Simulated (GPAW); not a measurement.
# Mo2NOS MXene monolayer in an electric field

Wanted: the out-of-plane polarisability of Mo2NOS MXene monolayer.

Method: GPAW, PAW setups; layer in a repeated cell with vacuum, relaxation of atoms and in-plane cell, in the first sound run; inputs show where later runs differ, in GPAW 26.7.0.

Report form: the programs' logs are mostly left out.

## Step 1: The structure

The cell holds 5 atoms: 1 S, 2 Mo, 1 N and 1 O. Its edges and angles: a = 2.953 Å, b = 2.953 Å, c = 19.201 Å, α = 90.0°, β = 90.0°, γ = 120.0°. Vacuum lies along c.

## Step 2: Relaxation

The atoms are relaxed first, since the surface dipole, and with it the work function, follows the positions of the outer layers.

Input file run.py:

```python
import json
import numpy as np
from ase import Atoms
from ase.filters import FrechetCellFilter
from ase.optimize import BFGS
from gpaw import GPAW, PW

slab = Atoms(
    ['S', 'Mo', 'N', 'Mo', 'O'],
    positions=[
        [-0.00000, 1.70505, 7.00000],
        [1.47662, 0.85253, 8.73980],
        [0.00000, 0.00000, 9.90507],
        [-0.00000, 1.70505, 11.07033],
        [1.47662, 0.85253, 12.20123]],
    cell=[[2.95324, 0.0, 0.0], [-1.47662, 2.55758, 0.0], [0.0, 0.0, 19.2012]],
    pbc=[True, True, True])

slab.calc = GPAW(mode=PW(600), xc='PBE', kpts={'size': (12, 12, 1), 'gamma': True},
                 occupations={'name': 'fermi-dirac', 'width': 0.05}, nbands='160%',
                 convergence={'density': 1e-05}, maxiter=200,
                 symmetry={'tolerance': 1e-3}, txt='slab.txt')
result = {}
# The in-plane cell is free; stress needs a cell that repeats along all three vectors
path = []
opt = BFGS(FrechetCellFilter(slab, mask=[1, 1, 0, 0, 0, 1]), maxstep=0.2)
opt.attach(lambda: path.append((slab.get_potential_energy(), slab.positions.tolist(), slab.get_forces().tolist())))
result['relaxed'] = bool(opt.run(fmax=0.02, steps=45))
result['path'] = path
result['cell'] = slab.cell.tolist()
print('in-plane lattice', slab.cell.cellpar().round(4)[[0, 1, 5]])
energy = slab.get_potential_energy()
fermi = slab.calc.get_fermi_level()
v = slab.calc.get_electrostatic_potential().mean((0, 1)) - fermi
n = slab.calc.get_pseudo_density().mean((0, 1))
L = slab.cell[2, 2]
z = np.arange(len(v)) * L / len(v)
low, high = slab.positions[:, 2].min(), slab.positions[:, 2].max()
below, above = np.interp([low - 4.8, high + 4.8], z, v)
slopes = [np.interp(x, z, np.gradient(v, z)) for x in (low - 4.8, high + 4.8)]
eps = np.array([[slab.calc.get_eigenvalues(k, s) for k in range(len(slab.calc.get_ibz_k_points()))]
                for s in range(slab.calc.get_number_of_spins())]) - fermi
top, bottom = eps[eps < 0].max(), eps[eps > 0].min()
dipole = slab.get_dipole_moment()[2]
print(f'energy {energy:.4f} eV, Fermi level {fermi:.4f} eV, dipole {dipole:.5f} e A')
print(f'potential 4.8 A off the faces, from the Fermi level: lower {below:.4f} eV, upper {above:.4f} eV')
print(f'slope of the potential there: lower {slopes[0]:.5f}, upper {slopes[1]:.5f} eV/A')
print(f'nearest levels on the mesh: {top:.4f} and {bottom:.4f} eV')
print('magnetic moment', round(slab.get_magnetic_moment(), 3))
result.update(energy=energy, fermi=fermi, dipole=dipole, below=below, above=above, slopes=slopes, edges=[top, bottom],
              z=z.tolist(), v=v.tolist(), n=n.tolist(), positions=slab.positions.tolist(),
              forces=slab.get_forces(apply_constraint=False).tolist(), moments=slab.get_magnetic_moments().tolist())
json.dump(result, open('result.json', 'w'))
```

The run is started by

```sh
> OMP_NUM_THREADS=1 OPENBLAS_NUM_THREADS=1 python run.py
```

It took 11 min on 1 thread of AMD EPYC 9R14 (Zen 4), shared host; peak memory 0.49 GiB.

This run has no spin polarisation, although Mo can carry a moment.

Numbers from this step:

* dipole along the normal: -0.08883 e·Å
* levels nearest the Fermi level on the mesh: -3.60e-4, 0.07524 eV from the Fermi level

The electrostatic potential energy of an electron (without an applied field's), less the Fermi level, planar mean by z:

| z (Å) | electrostatic potential energy of an electron (without an applied field's), less the Fermi level, planar mean (eV) |
| --- | --- |
| 0.0 | 5.72 |
| 0.5 | 5.66 |
| 1.0 | 5.61 |
| 1.5 | 5.55 |
| 2.0 | 5.50 |
| 2.5 | 5.44 |
| 3.0 | 5.38 |
| 3.5 | 5.33 |
| 4.0 | 5.26 |
| 4.5 | 5.17 |
| 5.0 | 4.96 |
| 5.5 | 4.15 |
| 6.0 | 0.443 |
| 6.5 | -13.9 |
| 7.0 | -19.2 |
| 7.5 | -6.31 |
| 8.0 | -15.0 |
| 8.5 | -27.2 |
| 9.0 | -12.8 |
| 9.5 | -5.58 |
| 10.0 | -13.6 |
| 10.5 | -8.36 |
| 11.0 | -22.9 |
| 11.5 | -24.0 |
| 12.0 | -9.85 |
| 12.5 | -10.4 |
| 13.0 | 3.05 |
| 13.5 | 5.86 |
| 14.0 | 6.22 |
| 14.5 | 6.23 |
| 15.0 | 6.18 |
| 15.5 | 6.13 |
| 16.0 | 6.08 |
| 16.5 | 6.02 |
| 17.0 | 5.96 |
| 17.5 | 5.91 |
| 18.0 | 5.85 |
| 18.5 | 5.80 |
| 19.0 | 5.74 |

The pseudo valence density, planar mean oscillates, so the rows of the table below give means over windows of 0.5 Å about each position, cut where the curve ends. Its maxima inside the range that stand out by 2 % of the span (Å: e/Å³): 7.20: 0.575, 8.40: 1.83, 9.94: 0.768, 11.31: 1.85, 12.34: 1.01. Its minima: 7.54: 0.522, 9.26: 0.485, 10.46: 0.611, 12.00: 0.784.

The pseudo valence density, planar mean by z; means over each step:

| z (Å) | pseudo valence density, planar mean (e/Å³) |
| --- | --- |
| 3.5 | 1.1e-4 |
| 4.0 | 5.3e-4 |
| 4.5 | 0.00255 |
| 5.0 | 0.0126 |
| 5.5 | 0.0619 |
| 6.0 | 0.240 |
| 6.5 | 0.444 |
| 7.0 | 0.518 |
| 7.5 | 0.544 |
| 8.0 | 0.908 |
| 8.5 | 1.66 |
| 9.0 | 0.778 |
| 9.5 | 0.579 |
| 10.0 | 0.743 |
| 10.5 | 0.667 |
| 11.0 | 1.33 |
| 11.5 | 1.42 |
| 12.0 | 0.854 |
| 12.5 | 0.883 |
| 13.0 | 0.325 |
| 13.5 | 0.0496 |
| 14.0 | 0.00701 |
| 14.5 | 0.00108 |
| 15.0 | 1.8e-4 |

The relaxation lowered the energy of the cell by 0.689 eV (energies extrapolated to zero smearing; the optimiser's log prints free energies). The largest force left on a free atom is 0.020 eV/Å.

## Step 3: The slab's potential

The work function is the vacuum plateau of the electrostatic potential less the Fermi level; a dipole layer lets the two faces have plateaus of their own.

This step: GPAW, PAW setups; slab in vacuum (GPAW 26.7.0).

The cell differs from the one that the last finished run ended in (c 19.201 → 19.618 Å).

run.py, as its differences from that of step 2:

```diff
@@ -3,4 +3,2 @@
 from ase import Atoms
-from ase.filters import FrechetCellFilter
-from ase.optimize import BFGS
 from gpaw import GPAW, PW
@@ -10,23 +8,16 @@
     positions=[
-        [-0.00000, 1.70505, 7.00000],
-        [1.47662, 0.85253, 8.73980],
-        [0.00000, 0.00000, 9.90507],
-        [-0.00000, 1.70505, 11.07033],
-        [1.47662, 0.85253, 12.20123]],
-    cell=[[2.95324, 0.0, 0.0], [-1.47662, 2.55758, 0.0], [0.0, 0.0, 19.2012]],
-    pbc=[True, True, True])
+        [-0.00000, 1.69701, 7.00000],
+        [1.46966, 0.84851, 8.66128],
+        [-0.00000, -0.00000, 10.13573],
+        [-0.00000, 1.69701, 11.46004],
+        [1.46966, 0.84851, 12.61845]],
+    cell=[[2.93931, -0.0, 0.0], [-1.46966, 2.54552, 0.0], [0.0, 0.0, 19.6184]],
+    pbc=[True, True, False])
 
-slab.calc = GPAW(mode=PW(600), xc='PBE', kpts={'size': (12, 12, 1), 'gamma': True},
+slab.calc = GPAW(mode=PW(500), xc='PBE', kpts={'size': (12, 12, 1), 'gamma': True},
                  occupations={'name': 'fermi-dirac', 'width': 0.05}, nbands='160%',
                  convergence={'density': 1e-05}, maxiter=200,
+                 poissonsolver={'dipolelayer': 'xy'},
                  symmetry={'tolerance': 1e-3}, txt='slab.txt')
 result = {}
-# The in-plane cell is free; stress needs a cell that repeats along all three vectors
-path = []
-opt = BFGS(FrechetCellFilter(slab, mask=[1, 1, 0, 0, 0, 1]), maxstep=0.2)
-opt.attach(lambda: path.append((slab.get_potential_energy(), slab.positions.tolist(), slab.get_forces().tolist())))
-result['relaxed'] = bool(opt.run(fmax=0.02, steps=45))
-result['path'] = path
-result['cell'] = slab.cell.tolist()
-print('in-plane lattice', slab.cell.cellpar().round(4)[[0, 1, 5]])
 energy = slab.get_potential_energy()
```

It took 41 s on 1 thread; peak memory 0.23 GiB.

Numbers from this step:

| Property | Result |
| --- | --- |
| dipole along the normal | -0.05525 e·Å |
| levels nearest the Fermi level on the mesh | -0.003256, 0.07581 eV from the Fermi level |
| upper work function | 6.408 eV |
| lower work function | 5.076 eV |

Table of electrostatic potential energy of an electron (without an applied field's), less the Fermi level, planar mean by z:

z (Å), electrostatic potential energy of an electron (without an applied field's), less the Fermi level, planar mean (eV) and a bar from the least value:
```
      0.0        5.7 #############################
      0.5        5.1 #############################
      1.0        5.1 #############################
      1.5        5.1 #############################
      2.0        5.1 #############################
      2.5        5.1 #############################
      3.0        5.1 #############################
      3.5        5.1 #############################
      4.0        5.1 #############################
      4.5        5.0 #############################
      5.0        5.0 #############################
      5.5        4.5 ############################
      6.0        2.5 ###########################
      6.5       -6.6 ###################
      7.0      -23.2 ####
      7.5       -8.9 #################
      8.0       -9.3 ################
      8.5      -25.4 ##
      9.0      -19.7 #######
      9.5       -6.0 ###################
     10.0      -11.9 ##############
     10.5       -8.2 #################
     11.0      -16.0 ##########
     11.5      -27.9 
     12.0      -13.6 ############
     12.5      -11.7 ##############
     13.0       -0.6 ########################
     13.5        5.4 #############################
     14.0        6.3 ##############################
     14.5        6.4 ##############################
     15.0        6.4 ##############################
     15.5        6.4 ##############################
     16.0        6.4 ##############################
     16.5        6.4 ##############################
     17.0        6.4 ##############################
     17.5        6.4 ##############################
     18.0        6.4 ##############################
     18.5        6.4 ##############################
     19.0        6.4 ##############################
     19.5        6.0 ##############################
```

The pseudo valence density, planar mean by z:

| z (Å) | pseudo valence density, planar mean (e/Å³) |
| --- | --- |
| 0.00 | 0 |
| 0.56 | 0 |
| 1.12 | 0 |
| 1.49 | 0 |
| 2.06 | 2.2e-6 |
| 2.62 | 4.4e-6 |
| 3.18 | 2.4e-5 |
| 3.74 | 1.2e-4 |
| 4.11 | 3.8e-4 |
| 4.67 | 0.00211 |
| 5.23 | 0.0123 |
| 5.79 | 0.0734 |
| 6.35 | 0.329 |
| 6.91 | 0.441 |
| 7.29 | 0.566 |
| 7.85 | 0.523 |
| 8.41 | 1.39 |
| 8.97 | 1.23 |
| 9.53 | 0.486 |
| 9.90 | 0.699 |
| 10.46 | 0.696 |
| 11.02 | 0.903 |
| 11.58 | 1.74 |
| 12.14 | 0.769 |
| 12.52 | 0.999 |
| 13.08 | 0.420 |
| 13.64 | 0.0477 |
| 14.20 | 0.00538 |
| 14.76 | 6.7e-4 |
| 15.32 | 9.1e-5 |
| 15.69 | 2.8e-5 |
| 16.26 | 6.6e-6 |
| 16.82 | 0 |
| 17.38 | 0 |
| 17.94 | 0 |
| 18.31 | 0 |
| 18.87 | 0 |
| 19.43 | 0 |

Force by atom:

| atom | x (eV/Å) | y (eV/Å) | z (eV/Å) | size |
| --- | --- | --- | --- | --- |
| S1 | 0.0000 | 0.0000 | 0.0036 | 0.0036 |
| Mo2 | 0.0000 | 0.0000 | -0.0216 | 0.0216 |
| N3 | 0.0000 | 0.0000 | -0.0574 | 0.0574 |
| Mo4 | 0.0000 | 0.0000 | 0.0633 | 0.0633 |
| O5 | 0.0000 | 0.0000 | -0.0038 | 0.0038 |

The potential is flat to 6.7e-4 eV/Å where it is read, so the vacuum is wide enough.

## Step 4: Field on

A uniform field along the normal polarises the slab; the atoms stay fixed, so this is the electronic response alone.

run.py, as its differences from that of step 3:

```diff
@@ -4,2 +4,3 @@
 from gpaw import GPAW, PW
+from gpaw.external import ConstantElectricField
 
@@ -20,2 +21,3 @@
                  poissonsolver={'dipolelayer': 'xy'},
+                 external=ConstantElectricField(-0.2, [0, 0, 1]),
                  symmetry={'tolerance': 1e-3}, txt='slab.txt')
```

The job ended after 2 min (1 thread; peak memory 0.47 GiB).

Numbers from this step:

```yaml
dipole_along_the_normal: -0.1145 e·Å
levels_nearest_the_fermi_level_on_the_mesh: -0.002397, 0.07542 eV from the Fermi level
potential_below_the_slab_the_applied_field_s_own_ramp_left_out: 4.307 eV from the Fermi level
potential_above_the_slab_the_applied_field_s_own_ramp_left_out: 7.076 eV from the Fermi level
```

Electrostatic potential energy of an electron (without an applied field's), less the Fermi level, planar mean against z:

| z (Å) | electrostatic potential energy of an electron (without an applied field's), less the Fermi level, planar mean (eV) |
| --- | --- |
| 0.0 | 5.69 |
| 0.5 | 4.31 |
| 1.0 | 4.31 |
| 1.5 | 4.31 |
| 2.0 | 4.31 |
| 2.5 | 4.31 |
| 3.0 | 4.31 |
| 3.5 | 4.30 |
| 4.0 | 4.30 |
| 4.5 | 4.28 |
| 5.0 | 4.20 |
| 5.5 | 3.80 |
| 6.0 | 1.79 |
| 6.5 | -7.21 |
| 7.0 | -23.7 |
| 7.5 | -9.37 |
| 8.0 | -9.67 |
| 8.5 | -25.7 |
| 9.0 | -19.8 |
| 9.5 | -6.06 |
| 10.0 | -11.9 |
| 10.5 | -8.02 |
| 11.0 | -15.8 |
| 11.5 | -27.6 |
| 12.0 | -13.2 |
| 12.5 | -11.2 |
| 13.0 | 0.0447 |
| 13.5 | 6.04 |
| 14.0 | 6.91 |
| 14.5 | 7.05 |
| 15.0 | 7.07 |
| 15.5 | 7.07 |
| 16.0 | 7.07 |
| 16.5 | 7.07 |
| 17.0 | 7.08 |
| 17.5 | 7.08 |
| 18.0 | 7.08 |
| 18.5 | 7.08 |
| 19.0 | 7.08 |
| 19.5 | 6.17 |

Force by atom:

| atom | x (eV/Å) | y (eV/Å) | z (eV/Å) | size |
| --- | --- | --- | --- | --- |
| S1 | 0.0000 | 0.0001 | -0.0047 | 0.0047 |
| Mo2 | -0.0001 | 0.0000 | -0.0101 | 0.0101 |
| N3 | 0.0000 | 0.0000 | -0.0561 | 0.0561 |
| Mo4 | -0.0001 | 0.0001 | 0.0046 | 0.0046 |
| O5 | 0.0007 | -0.0005 | 0.0525 | 0.0525 |

The dipole is now -0.114 e Å, against -0.055 in the run without a field.

## Step 5: In a field

run.py, as its differences from that of step 4:

```diff
@@ -21,3 +21,3 @@
                  poissonsolver={'dipolelayer': 'xy'},
-                 external=ConstantElectricField(-0.2, [0, 0, 1]),
+                 external=ConstantElectricField(-0.1, [0, 0, 1]),
                  symmetry={'tolerance': 1e-3}, txt='slab.txt')
```

It took 1.7 min on 1 thread; peak memory 0.47 GiB.

This step gave:

* dipole along the normal: -0.08479 e·Å
* levels nearest the Fermi level on the mesh: -0.002819, 0.07562 eV from the Fermi level
* potential below the slab, the applied field's own ramp left out: 4.691 eV from the Fermi level
* potential above the slab, the applied field's own ramp left out: 6.742 eV from the Fermi level

The electrostatic potential energy of an electron (without an applied field's), less the Fermi level, planar mean oscillates, so the rows of the table below give means over windows of 1 Å about each position, cut where the curve ends. Its maxima inside the range that stand out by 2 % of the span (Å: eV): 7.8: -6.35, 9.6: -5.32, 10.6: -7.62, 12.2: -9.35, 19.1: 6.74. Its minima: 7.0: -23.5, 8.7: -27.5, 10.2: -13.9, 11.5: -27.9, 12.5: -11.7.

Electrostatic potential energy of an electron (without an applied field's), less the Fermi level, planar mean against z; means over each step:

| z (Å) | electrostatic potential energy of an electron (without an applied field's), less the Fermi level, planar mean (eV) |
| --- | --- |
| 0 | 5.08 |
| 1 | 4.69 |
| 2 | 4.69 |
| 3 | 4.69 |
| 4 | 4.68 |
| 5 | 4.53 |
| 6 | 0.994 |
| 7 | -16.6 |
| 8 | -12.4 |
| 9 | -18.5 |
| 10 | -9.48 |
| 11 | -16.9 |
| 12 | -16.0 |
| 13 | -1.94 |
| 14 | 6.47 |
| 15 | 6.73 |
| 16 | 6.74 |
| 17 | 6.74 |
| 18 | 6.74 |
| 19 | 6.65 |

Force by atom:

| atom | x (eV/Å) | y (eV/Å) | z (eV/Å) | size |
| --- | --- | --- | --- | --- |
| S1 | 0.0000 | 0.0001 | -0.0001 | 0.0001 |
| Mo2 | -0.0001 | 0.0000 | -0.0158 | 0.0158 |
| N3 | 0.0000 | 0.0000 | -0.0568 | 0.0568 |
| Mo4 | -0.0001 | 0.0001 | 0.0340 | 0.0340 |
| O5 | 0.0007 | -0.0005 | 0.0239 | 0.0239 |

The dipole is now -0.0848 e Å, against -0.055 in the run without a field.

## Step 6: In a field

run.py, as its differences from that of step 5:

```diff
@@ -21,3 +21,3 @@
                  poissonsolver={'dipolelayer': 'xy'},
-                 external=ConstantElectricField(-0.1, [0, 0, 1]),
+                 external=ConstantElectricField(-0.05, [0, 0, 1]),
                  symmetry={'tolerance': 1e-3}, txt='slab.txt')
```

Wall time 1.8 min (1 thread); peak memory 0.47 GiB.

## Step 7: Field on

run.py, as its differences from that of step 6:

```diff
@@ -21,3 +21,3 @@
                  poissonsolver={'dipolelayer': 'xy'},
-                 external=ConstantElectricField(-0.05, [0, 0, 1]),
+                 external=ConstantElectricField(0.05, [0, 0, 1]),
                  symmetry={'tolerance': 1e-3}, txt='slab.txt')
```

Wall time 1.8 min (1 thread); peak memory 0.47 GiB.

The electrostatic potential energy of an electron (without an applied field's), less the Fermi level, planar mean by z:

| z (Å) | electrostatic potential energy of an electron (without an applied field's), less the Fermi level, planar mean (eV) |
| --- | --- |
| 0.0 | 5.76 |
| 0.5 | 5.27 |
| 1.0 | 5.27 |
| 1.5 | 5.27 |
| 2.0 | 5.27 |
| 2.5 | 5.27 |
| 3.0 | 5.27 |
| 3.5 | 5.27 |
| 4.0 | 5.26 |
| 4.5 | 5.24 |
| 5.0 | 5.15 |
| 5.5 | 4.73 |
| 6.0 | 2.67 |
| 6.5 | -6.41 |
| 7.0 | -23.0 |
| 7.5 | -8.81 |
| 8.0 | -9.23 |
| 8.5 | -25.3 |
| 9.0 | -19.6 |
| 9.5 | -5.99 |
| 10.0 | -11.9 |
| 10.5 | -8.20 |
| 11.0 | -16.1 |
| 11.5 | -28.0 |
| 12.0 | -13.7 |
| 12.5 | -11.9 |
| 13.0 | -0.700 |
| 13.5 | 5.23 |
| 14.0 | 6.09 |
| 14.5 | 6.21 |
| 15.0 | 6.23 |
| 15.5 | 6.24 |
| 16.0 | 6.24 |
| 16.5 | 6.24 |
| 17.0 | 6.24 |
| 17.5 | 6.24 |
| 18.0 | 6.24 |
| 18.5 | 6.24 |
| 19.0 | 6.24 |
| 19.5 | 5.92 |

## Step 8: In a field

run.py, as its differences from that of step 7:

```diff
@@ -21,3 +21,3 @@
                  poissonsolver={'dipolelayer': 'xy'},
-                 external=ConstantElectricField(0.05, [0, 0, 1]),
+                 external=ConstantElectricField(0.1, [0, 0, 1]),
                  symmetry={'tolerance': 1e-3}, txt='slab.txt')
```

Run time: 1.8 min. Hardware: 1 thread; peak memory 0.47 GiB.

The electrostatic potential energy of an electron (without an applied field's), less the Fermi level, planar mean by z:

| z (Å) | electrostatic potential energy of an electron (without an applied field's), less the Fermi level, planar mean (eV) |
| --- | --- |
| 0.0 | 5.77 |
| 0.5 | 5.46 |
| 1.0 | 5.46 |
| 1.5 | 5.46 |
| 2.0 | 5.46 |
| 2.5 | 5.46 |
| 3.0 | 5.46 |
| 3.5 | 5.46 |
| 4.0 | 5.46 |
| 4.5 | 5.44 |
| 5.0 | 5.34 |
| 5.5 | 4.92 |
| 6.0 | 2.85 |
| 6.5 | -6.25 |
| 7.0 | -22.9 |
| 7.5 | -8.69 |
| 8.0 | -9.14 |
| 8.5 | -25.3 |
| 9.0 | -19.6 |
| 9.5 | -5.97 |
| 10.0 | -11.9 |
| 10.5 | -8.23 |
| 11.0 | -16.1 |
| 11.5 | -28.1 |
| 12.0 | -13.8 |
| 12.5 | -12.0 |
| 13.0 | -0.848 |
| 13.5 | 5.07 |
| 14.0 | 5.92 |
| 14.5 | 6.05 |
| 15.0 | 6.07 |
| 15.5 | 6.07 |
| 16.0 | 6.07 |
| 16.5 | 6.07 |
| 17.0 | 6.07 |
| 17.5 | 6.07 |
| 18.0 | 6.08 |
| 18.5 | 6.08 |
| 19.0 | 6.08 |
| 19.5 | 5.88 |

The dipole is now -0.0253 e Å, against -0.055 in the run without a field.

(Part 1 of 2 ends here.)

[Logs are printed without paths, hosts, clocks, repeated set-up lines and the standing remarks that a program may print on its own settings, such as how far it seeks lower states.]

[Hosts, paths, dates, database ids (printed as entryN), source tags and the programs' standing remarks are cut or masked in the printed files.]
